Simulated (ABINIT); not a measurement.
## Beyond one shot: PbO (P4/nmm)

Aim: iterate the self-energy on PbO (P4/nmm) and follow the gap from cycle to cycle.

Main program and level: ABINIT 10.8.3; PBE and many-body steps on it, plane waves.

The database entry behind the starting cell differs from later determinations by our own check (c about 1 % long), so it need not match the best structure at ambient conditions.

## Step 1: Set-up

It takes space group P4/nmm (No. 129, tetragonal). The conventional cell has a = 3.975 Å, b = 3.975 Å, c = 5.023 Å, α = 90.00°, β = 90.00°, γ = 90.00°. Nearest to Pb lie 4 O at 2.32 Å. O has 4 Pb at 2.32 Å nearest. Farther neighbours and most contacts between anions are not listed.

The cell and positions come from the Crystallography Open Database and are kept as given unless a step says otherwise. Spin-orbit coupling is left out unless a step names it.

## Step 2: Empty states on the mesh, 4×4×2 mesh, 136 bands

This step: ABINIT 10.8.3; DFT, PBE, plane waves, norm-conserving pseudopotentials.

The sums over transitions need many empty states on a uniform mesh; this step solves for them.

Contents of run.abi:

```
acell 3*1.0 Angstrom
rprim 
  3.974800000000 0.000000000000 0.000000000000
  0.000000000000 3.974800000000 0.000000000000
  0.000000000000 0.000000000000 5.022700000000
ntypat 2
znucl 82 8
natom 4
typat 1 1 2 2
xred 
  0.000000000000 0.500000000000 0.238514000000
  0.500000000000 0.000000000000 0.761486000000
  0.000000000000 0.000000000000 0.000000000000
  0.500000000000 0.500000000000 0.000000000000
pp_dirpath "pseudos"
pseudos "Pb.upf, O.upf"
ecut 42
ngkpt 4 4 2
nshiftk 1
shiftk 0 0 0
kptopt 1
chksymbreak 0
iscf -2
irdden 1
istwfk *1
nband 136
nbdbuf 12
tolwfr 1e-09
nstep 60
prtvol 0
indata_prefix "in"
outdata_prefix "out"
tmpdata_prefix "tmp"
```

Run with:

```console
$ OMP_NUM_THREADS=1 mpirun -n 8 abinit run.abi > log
```

Numbers of over 12 decimals in the logs are rounded to 6 here.

The log of the run:

```text
.Version 10.8.3 of ABINIT. v10.8.2 released Aug 2026.

 Symmetries : space group P4/n m m (#129); Bravais tP (primitive tetrag.)
[... echo of the input left out ...]
== DATASET  1 ==================================================================
-   mpi_nproc: 8, omp_nthreads: 1 (-1 if OMP is not activated)
-    --> not optimal distribution: autoparal keyword recommended in input file <--

--- !DatasetInfo
iteration_state: {dtset: 1, }
dimensions: {natom: 4, nkpt: 12, mband: 136, nsppol: 1, nspinor: 1, nspden: 1, mpw: 7000, }
cutoff_energies: {ecut:  42.0, pawecutdg:  -1.0, }
[...]
2.33605    2.35955    2.35955    2.37798    2.37798    2.50242    2.50449    2.50450
   2.52060    2.52429    2.53665    2.53672    2.56357    2.56446    2.57747    2.58263
 prteigrs : prtvol=0 or 1, do not print more k-points.

== END DATASET(S) ==============================================================
================================================================================

 -outvars: echo values of variables after computation  --------
            nband         136
             nkpt          12
          spgroup         129
 [... the other variables as echoed above ...]

 Calculation completed.
```

Elapsed: 73 s, on 8 MPI ranks of Intel Xeon 6975P-C (Granite Rapids), shared host; peak memory 0.85 GiB.

This step gave:

```
gap                                                           : 1.175 eV
k of the valence top                                          : 0, 0, 0
k of the conduction bottom                                    : 0.5, 0.5, 0
least direct gap                                              : 2.178 eV
k points computed                                             : 12
lowest point of the top converged band, above the valence top : 57.6166 eV
```

On this mesh the gap is 1.175 eV.

The density comes from a self-consistent run that is not shown.

## Step 3: Screening, 4×4×2 mesh, 124 bands, screening to 130.6 eV

The RPA dielectric matrix is built and inverted for each q.

This step: RPA screening on PBE, plane waves, norm-conserving pseudopotentials.

run.abi: that of step 2 with these lines changed.

```diff
@@ -22,10 +22,11 @@
 chksymbreak 0
-iscf -2
-irdden 1
 istwfk *1
-nband 136
-nbdbuf 12
-tolwfr 1e-09
-nstep 60
-prtvol 0
+occopt 1
+irdwfk 1
+optdriver 3
+nband 124
+ecuteps 4.8
+inclvkb 2
+awtr 1
+symchi 1
 indata_prefix "in"
```

The log of the run:

```text
.Version 10.8.3 of ABINIT. v10.8.2 released Aug 2026.

 Symmetries : space group P4/n m m (#129); Bravais tP (primitive tetrag.)
[... echo of the input left out ...]
== DATASET  1 ==================================================================
-   mpi_nproc: 8, omp_nthreads: 1 (-1 if OMP is not activated)

--- !DatasetInfo
iteration_state: {dtset: 1, }
dimensions: {natom: 4, nkpt: 12, mband: 124, nsppol: 1, nspinor: 1, nspden: 1, mpw: 7000, }
cutoff_energies: {ecut:  42.0, pawecutdg:  -1.0, }
electrons: {nelect:   5.60000000E+01, charge:   0.00000000E+00, occopt:   1.00000000E+00, tsmear:   1.00000000E-02, }

 SCREENING: Calculation of the susceptibility and dielectric matrices

 Based on a program developped by R.W. Godby, V. Olevano, G. Onida, and L. Reining.
 Incorporated in ABINIT by V. Olevano, G.-M. Rignanese, and M. Torrent.
.Using double precision arithmetic ; gwpc =  8

[... cell and pseudopotentials left out ...]
--------------------------------------------------------------------------------

 ==== K-mesh for the wavefunctions ====
 Number of points in the irreducible wedge :    12
[... list of points left out ...]
 Together with 16 symmetry operations and time-reversal symmetry
 yields    32 points in the full Brillouin Zone.

 ==== Q-mesh for the screening function ====
 Number of points in the irreducible wedge :    12
[... list of points left out ...]
 Together with 16 symmetry operations and time-reversal symmetry
 yields    32 points in the full Brillouin Zone.

 setmesh: FFT mesh size selected  =    30x   30x   40
          total number of points  =        36000

 vcoul_init : cutoff-mode = AUXILIARY_FUNCTION
 q-points for optical limit:   1
     1)      0.000010    0.000020    0.000030

- screening: taking advantage of time-reversal symmetry
- Maximum band index for partially occupied states nbvw = 28
- Remaining bands to be divided among processors   nbcw = 96
- Number of bands treated by each node ~12

 Number of electrons calculated from density =   56.0000; Expected =   56.0000
 average of density, n =  0.104574
 r_s =    1.3167
 omega_plasma =   31.1937 [eV]

 calculating chi0 at frequencies [eV] :
  1    0.000000E+00    0.000000E+00
  2    0.000000E+00    3.119374E+01

--------------------------------------------------------------------------------
  q-point number  1        q = ( 0.000000, 0.000000, 0.000000) [r.l.u.]
--------------------------------------------------------------------------------
[... chi0 elements left out ...]
 For q-point:  0.000010 0.000020 0.000030
  dielectric constant =   6.3944
  dielectric constant without local fields =   7.2709

  Average fulfillment of the sum rule on Im[epsilon] for q-point    1 :     60.01  [%]
[... wings left out ...]
  q-point number  2        q = ( 0.250000, 0.000000, 0.000000) [r.l.u.]
--------------------------------------------------------------------------------
[... chi0 elements left out ...]
  Average fulfillment of the sum rule on Im[epsilon] for q-point    2 :     74.35  [%]

 [... 10 further q-points ...]
```

The job ended after 99 s (8 MPI ranks; peak memory 3.2 GiB; 13 min of CPU time).

Numbers from this step:

```yaml
eps_infinity_with_local_fields_on_this_mesh_along_the_program_s_q_direction: 6.394
the_same_without_local_fields: 7.271
plasma_frequency: 31.19 eV
plane_waves_in_the_screening_matrix: 277
```

Local fields lower ε∞ by 12 %. On a Γ-centred mesh this coarse the value itself is usually too large, while a short band sum pulls it down.

## Step 4: G0W0

The self-energy is evaluated for the states that the input lists, and the levels follow from it, in one-shot runs by the linearised quasiparticle equation.

This step: G0W0 on PBE, plane waves, norm-conserving pseudopotentials.

run.abi: that of step 3 with these lines changed.

```diff
@@ -25,8 +25,17 @@
 irdwfk 1
-optdriver 3
+optdriver 4
 nband 124
+gwcalctyp 0
+ecutsigx 42
+symsigma 1
+nkptgw 2
+kptgw 
+  0.0000000000 0.0000000000 0.0000000000
+  0.5000000000 0.5000000000 0.0000000000
+bdgw 
+  26 30
+  27 30
 ecuteps 4.8
-inclvkb 2
-awtr 1
-symchi 1
+irdscr 1
+ppmodel 1
 indata_prefix "in"
```

The log of the run:

```text
.Version 10.8.3 of ABINIT. v10.8.2 released Aug 2026.

 Symmetries : space group P4/n m m (#129); Bravais tP (primitive tetrag.)
[... echo of the input left out ...]
== DATASET  1 ==================================================================
-   mpi_nproc: 8, omp_nthreads: 1 (-1 if OMP is not activated)

--- !DatasetInfo
iteration_state: {dtset: 1, }
dimensions: {natom: 4, nkpt: 12, mband: 124, nsppol: 1, nspinor: 1, nspden: 1, mpw: 7000, }
cutoff_energies: {ecut:  42.0, pawecutdg:  -1.0, }
electrons: {nelect:   5.60000000E+01, charge:   0.00000000E+00, occopt:   1.00000000E+00, tsmear:   1.00000000E-02, }

 SIGMA: Calculation of the GW corrections

 Based on a program developped by R.W. Godby, V. Olevano, G. Onida, and L. Reining.
 Incorporated in ABINIT by V. Olevano, G.-M. Rignanese, and M. Torrent.
.Using double precision arithmetic ; gwpc =  8

[... cell and pseudopotentials left out ...]
--------------------------------------------------------------------------------

 ==== K-mesh for the wavefunctions ====
 Number of points in the irreducible wedge :    12
[... list of points left out ...]
 Together with 16 symmetry operations and time-reversal symmetry
 yields    32 points in the full Brillouin Zone.

 ==== Q-mesh for screening function ====
 Number of points in the irreducible wedge :    12
[... list of points left out ...]
 Together with 16 symmetry operations and time-reversal symmetry
 yields    32 points in the full Brillouin Zone.

 vcoul_init : cutoff-mode = AUXILIARY_FUNCTION
 q-points for optical limit:   1
     1)      0.000010    0.000020    0.000030
 setmesh: FFT mesh size selected  =    48x   48x   60
          total number of points  =       138240

 Number of electrons calculated from density =   56.0000; Expected =   56.0000
 average of density, n =  0.104574
 r_s =    1.3167
 omega_plasma =   31.1937 [eV]

 === KS Band Gaps ===
  >>>> For spin  1
   Minimum direct gap =   2.1780 [eV], located at k-point      :   0.5000  0.5000  0.0000
   Fundamental gap    =   1.1750 [eV], Top of valence bands at :   0.0000  0.0000  0.0000
                                       Bottom of conduction at :   0.5000  0.5000  0.0000
 SIGMA fundamental parameters:
 PLASMON POLE MODEL  1
 number of plane-waves for SigmaX                 6951
 number of plane-waves for SigmaC and W            277
 number of plane-waves for wavefunctions          6951
 number of bands                                   124
 number of independent spin polarizations            1
 number of spinorial components                      1
 number of k-points in IBZ                          12
 number of q-points in IBZ                          12
 number of symmetry operations                      16
 number of k-points in BZ                           32
 number of q-points in BZ                           32
 number of frequencies for dSigma/dE                 9
 frequency step for dSigma/dE [eV]                0.25
 number of omega for Sigma on real axis              0
 max omega for Sigma on real axis  [eV]           0.00
 zcut for avoiding poles [eV]                     0.10

 EPSILON^-1 parameters (SCR file):
 dimension of the eps^-1 matrix on file            277
 dimension of the eps^-1 matrix used               277
 number of plane-waves for wavefunctions          6951
 number of bands                                   124
 number of q-points in IBZ                          12
 number of frequencies                               2
 number of real frequencies                          1
 number of imag frequencies                          1

 matrix elements of self-energy operator (all in [eV])

 Perturbative Calculation

--- !SelfEnergy_ee
iteration_state: {dtset: 1, }
kpoint     : [   0.000,    0.000,    0.000, ]
spin       : 1
KS_gap     :    2.429
QP_gap     :    2.863
Delta_QP_KS:    0.434
data: !SigmaeeData |
     Band     E0 <VxcDFT>   SigX SigC(E0)      Z dSigC/dE  Sig(E)    E-E0       E
       26   5.476 -19.647 -24.463   4.994   0.763  -0.311 -19.511   0.135   5.611
       27   5.476 -19.647 -24.463   4.994   0.763  -0.311 -19.511   0.135   5.611
       28   7.092 -18.013 -20.521   2.669   0.793  -0.261 -17.885   0.127   7.219
       29   9.520 -12.393  -8.427  -3.293   0.835  -0.198 -11.832   0.561  10.082
       30  12.659 -11.425  -6.878  -3.819   0.835  -0.198 -10.817   0.607  13.266

--- !SelfEnergy_ee
iteration_state: {dtset: 1, }
kpoint     : [   0.500,    0.500,    0.000, ]
spin       : 1
KS_gap     :    2.178
QP_gap     :    2.117
Delta_QP_KS:   -0.061
data: !SigmaeeData |
     Band     E0 <VxcDFT>   SigX SigC(E0)      Z dSigC/dE  Sig(E)    E-E0       E
       27   6.089 -20.427 -25.076   4.992   0.762  -0.312 -20.165   0.262   6.351
       28   6.089 -20.427 -25.076   4.992   0.762  -0.312 -20.165   0.262   6.351
       29   8.267 -10.107  -6.838  -3.030   0.839  -0.191  -9.907   0.201   8.467
       30   8.267 -10.108  -6.838  -3.030   0.839  -0.191  -9.907   0.201   8.468

== END DATASET(S) ==============================================================
================================================================================

 -outvars: echo values of variables after computation  --------
           etotal      0.0000000000E+00
            nband         124
             nkpt          12
          spgroup         129
 [... the other variables as echoed above ...]

 Calculation completed.
```

It took 12 s on 8 MPI ranks; peak memory 2.2 GiB.

Numbers from this step:

```
G0W0 gap on the points computed              : 1.248 eV
starting gap on the mesh                     : 1.175 eV
k of the valence top                         : 0, 0, 0
k of the conduction bottom                   : 0.5, 0.5, 0
Z at the valence top                         : 0.793
Z at the conduction bottom                   : 0.839
least direct G0W0 gap on the computed points : 2.116 eV
```

The gap on the mesh goes from 1.17 eV to 1.25 eV, a correction of +0.07 eV.

## Step 5: evGW0, cycle 1

This step: evGW0 on PBE, plane waves, norm-conserving pseudopotentials.

run.abi: that of step 4 with these lines changed.

```diff
@@ -27,12 +27,32 @@
 nband 124
-gwcalctyp 0
+gwcalctyp 10
 ecutsigx 42
 symsigma 1
-nkptgw 2
+nkptgw 12
 kptgw 
   0.0000000000 0.0000000000 0.0000000000
+  0.2500000000 0.0000000000 0.0000000000
+  0.5000000000 0.0000000000 0.0000000000
+  0.2500000000 0.2500000000 0.0000000000
+  0.5000000000 0.2500000000 0.0000000000
   0.5000000000 0.5000000000 0.0000000000
+  0.0000000000 0.0000000000 0.5000000000
+  0.2500000000 0.0000000000 0.5000000000
+  0.5000000000 0.0000000000 0.5000000000
+  0.2500000000 0.2500000000 0.5000000000
+  0.5000000000 0.2500000000 0.5000000000
+  0.5000000000 0.5000000000 0.5000000000
 bdgw 
-  26 30
-  27 30
+  21 32
+  21 32
+  21 32
+  21 32
+  21 32
+  21 32
+  21 32
+  21 32
+  21 32
+  21 32
+  21 32
+  21 32
 ecuteps 4.8
```

The log of the run:

```text
.Version 10.8.3 of ABINIT. v10.8.2 released Aug 2026.

 Symmetries : space group P4/n m m (#129); Bravais tP (primitive tetrag.)
[... echo of the input left out ...]
== DATASET  1 ==================================================================
-   mpi_nproc: 8, omp_nthreads: 1 (-1 if OMP is not activated)

--- !DatasetInfo
iteration_state: {dtset: 1, }
dimensions: {natom: 4, nkpt: 12, mband: 124, nsppol: 1, nspinor: 1, nspden: 1, mpw: 7000, }
cutoff_energies: {ecut:  42.0, pawecutdg:  -1.0, }
electrons: {nelect:   5.60000000E+01, charge:   0.00000000E+00, occopt:   1.00000000E+00, tsmear:   1.00000000E-02, }

 SIGMA: Calculation of the GW corrections

 Based on a program developped by R.W. Godby, V. Olevano, G. Onida, and L. Reining.
 Incorporated in ABINIT by V. Olevano, G.-M. Rignanese, and M. Torrent.
.Using double precision arithmetic ; gwpc =  8

[... cell and pseudopotentials left out ...]
--------------------------------------------------------------------------------

 ==== K-mesh for the wavefunctions ====
 Number of points in the irreducible wedge :    12
[... list of points left out ...]
 Together with 16 symmetry operations and time-reversal symmetry
 yields    32 points in the full Brillouin Zone.

 ==== Q-mesh for screening function ====
 Number of points in the irreducible wedge :    12
[... list of points left out ...]
 Together with 16 symmetry operations and time-reversal symmetry
 yields    32 points in the full Brillouin Zone.

 vcoul_init : cutoff-mode = AUXILIARY_FUNCTION
 q-points for optical limit:   1
     1)      0.000010    0.000020    0.000030
 setmesh: FFT mesh size selected  =    48x   48x   60
          total number of points  =       138240

 Number of electrons calculated from density =   56.0000; Expected =   56.0000
[...]
spin       : 1
KS_gap     :    4.919
QP_gap     :    5.883
Delta_QP_KS:    0.963
data: !SigmaeeData |
     Band     E_DFT   <VxcDFT>   E(N-1)  <Hhartree>   SigX  SigC[E(N-1)]    Z     dSigC/dE  Sig[E(N)]  DeltaE  E(N)_pert E(N)_diago
[...]
--- !SelfEnergy_ee
iteration_state: {dtset: 1, }
kpoint     : [   0.500,    0.500,    0.500, ]
spin       : 1
KS_gap     :    4.419
QP_gap     :    4.821
Delta_QP_KS:    0.402
data: !SigmaeeData |
     Band     E_DFT   <VxcDFT>   E(N-1)  <Hhartree>   SigX  SigC[E(N-1)]    Z     dSigC/dE  Sig[E(N)]  DeltaE  E(N)_pert E(N)_diago
[...]
31    11.849   -12.060    11.849    23.910    -7.519    -3.736     0.831    -0.204   -11.391     0.669    12.519    12.655
       32    11.849   -12.061    11.849    23.910    -7.519    -3.736     0.831    -0.204   -11.391     0.669    12.519    12.655

 New Fermi energy :        2.895519E-01 Ha ,    7.879110E+00 eV

 === QP Band Gaps ===
  >>>> For spin  1
   Minimum direct gap =   2.0735 [eV], located at k-point      :   0.5000  0.5000  0.0000
   Fundamental gap    =   1.2536 [eV], Top of valence bands at :   0.0000  0.0000  0.0000
                                       Bottom of conduction at :   0.5000  0.5000  0.0000

 writing QP data on file : out_QPS

 Convergence of QP corrections
 >>>>> For spin  1 <<<<<
.  kptgw no:  1; Maximum DeltaE = (   0.000   0.000) for band index:  2
.  kptgw no:  2; Maximum DeltaE = (  -0.976  -0.008) for band index: 10
.  kptgw no:  3; Maximum DeltaE = (  -0.291   0.001) for band index: 11
[...]
.  kptgw no: 11; Maximum DeltaE = (  -0.772   0.022) for band index:  9
.  kptgw no: 12; Maximum DeltaE = (  -0.429   0.001) for band index: 12

== END DATASET(S) ==============================================================
================================================================================

 -outvars: echo values of variables after computation  --------
           etotal      0.0000000000E+00
            nband         124
             nkpt          12
          spgroup         129
 [... the other variables as echoed above ...]

 Calculation completed.
```

Run time: 2.7 min. Hardware: 8 MPI ranks; peak memory 5 GiB.

Numbers from this step:

* quasiparticle gap on the mesh: 1.254 eV
* gap of the density functional on the mesh: 1.175 eV
* k of the valence top: 0, 0, 0
* k of the conduction bottom: 0.5, 0.5, 0
* Z at the valence top: 0.793
* Z at the conduction bottom: 0.839
* least direct quasiparticle gap on the computed points: 2.074 eV

Against G0W0 in ABINIT (4×4×2 mesh, 124 bands, screening to 130.6 eV, Godby-Needs plasmon pole), the gap moves by +0.006 eV. This first cycle still uses the starting levels; it takes the full correction, at all points of the mesh, and its linearised value is 1.248 eV.

## Step 6: evGW0, cycle 2

The corrected levels of the last cycle go back in.

run.abi: that of step 5 with these lines changed.

```diff
@@ -60,2 +60,3 @@
 ppmodel 1
+irdqps 1
 indata_prefix "in"
```

The log of the run:

```text
.Version 10.8.3 of ABINIT. v10.8.2 released Aug 2026.

 Symmetries : space group P4/n m m (#129); Bravais tP (primitive tetrag.)
[... echo of the input left out ...]
== DATASET  1 ==================================================================
-   mpi_nproc: 8, omp_nthreads: 1 (-1 if OMP is not activated)

--- !DatasetInfo
iteration_state: {dtset: 1, }
dimensions: {natom: 4, nkpt: 12, mband: 124, nsppol: 1, nspinor: 1, nspden: 1, mpw: 7000, }
cutoff_energies: {ecut:  42.0, pawecutdg:  -1.0, }
[...]
.  kptgw no:  3; Maximum DeltaE = (   0.034   0.006) for band index: 12
[...]
.  kptgw no: 11; Maximum DeltaE = (   0.102   0.010) for band index:  9
.  kptgw no: 12; Maximum DeltaE = (   0.035  -0.000) for band index:  2

== END DATASET(S) ==============================================================
================================================================================

 -outvars: echo values of variables after computation  --------
           etotal      0.0000000000E+00
            nband         124
             nkpt          12
          spgroup         129
 [... the other variables as echoed above ...]

 Calculation completed.
```

Run time: 3.2 min. Hardware: 8 MPI ranks; peak memory 4.8 GiB; 25 min of CPU time.

Numbers from this step:

| Quantity | Value |
| --- | --- |
| quasiparticle gap on the mesh | 1.286 eV |
| gap of the density functional on the mesh | 1.175 eV |
| k of the valence top | 0, 0, 0 |
| k of the conduction bottom | 0.5, 0.5, 0 |
| least direct quasiparticle gap on the computed points | 2.16 eV |

Against the cycle before, the gap moves by +0.032 eV.

(Continued in part 2 of 3.)

[Paths, hosts, dates, memory and timing lines, banners, echoed tables and standing remarks are left out of the program output.]

[Logs are printed without paths, hosts, clocks, repeated set-up lines and the standing remarks that a program may print on its own settings, such as how far it seeks lower states.]

[Runs of the session that timed out or met a known fault of the program may be left out.]

[Hosts, paths, dates, database ids (printed as entryN), source tags and the programs' standing remarks are cut or masked in the printed files.]

[G0W0 gaps are taken among the corrected bands and points alone; a level outside them can change the order at an edge.]

[Where the unnamed code stands beside ABINIT at settings called matched, ABINIT's density can come from a denser mesh and the files from another edition; pairs whose starting gaps differed by over 0.03 eV were left out, so agreement reads better than it is.]
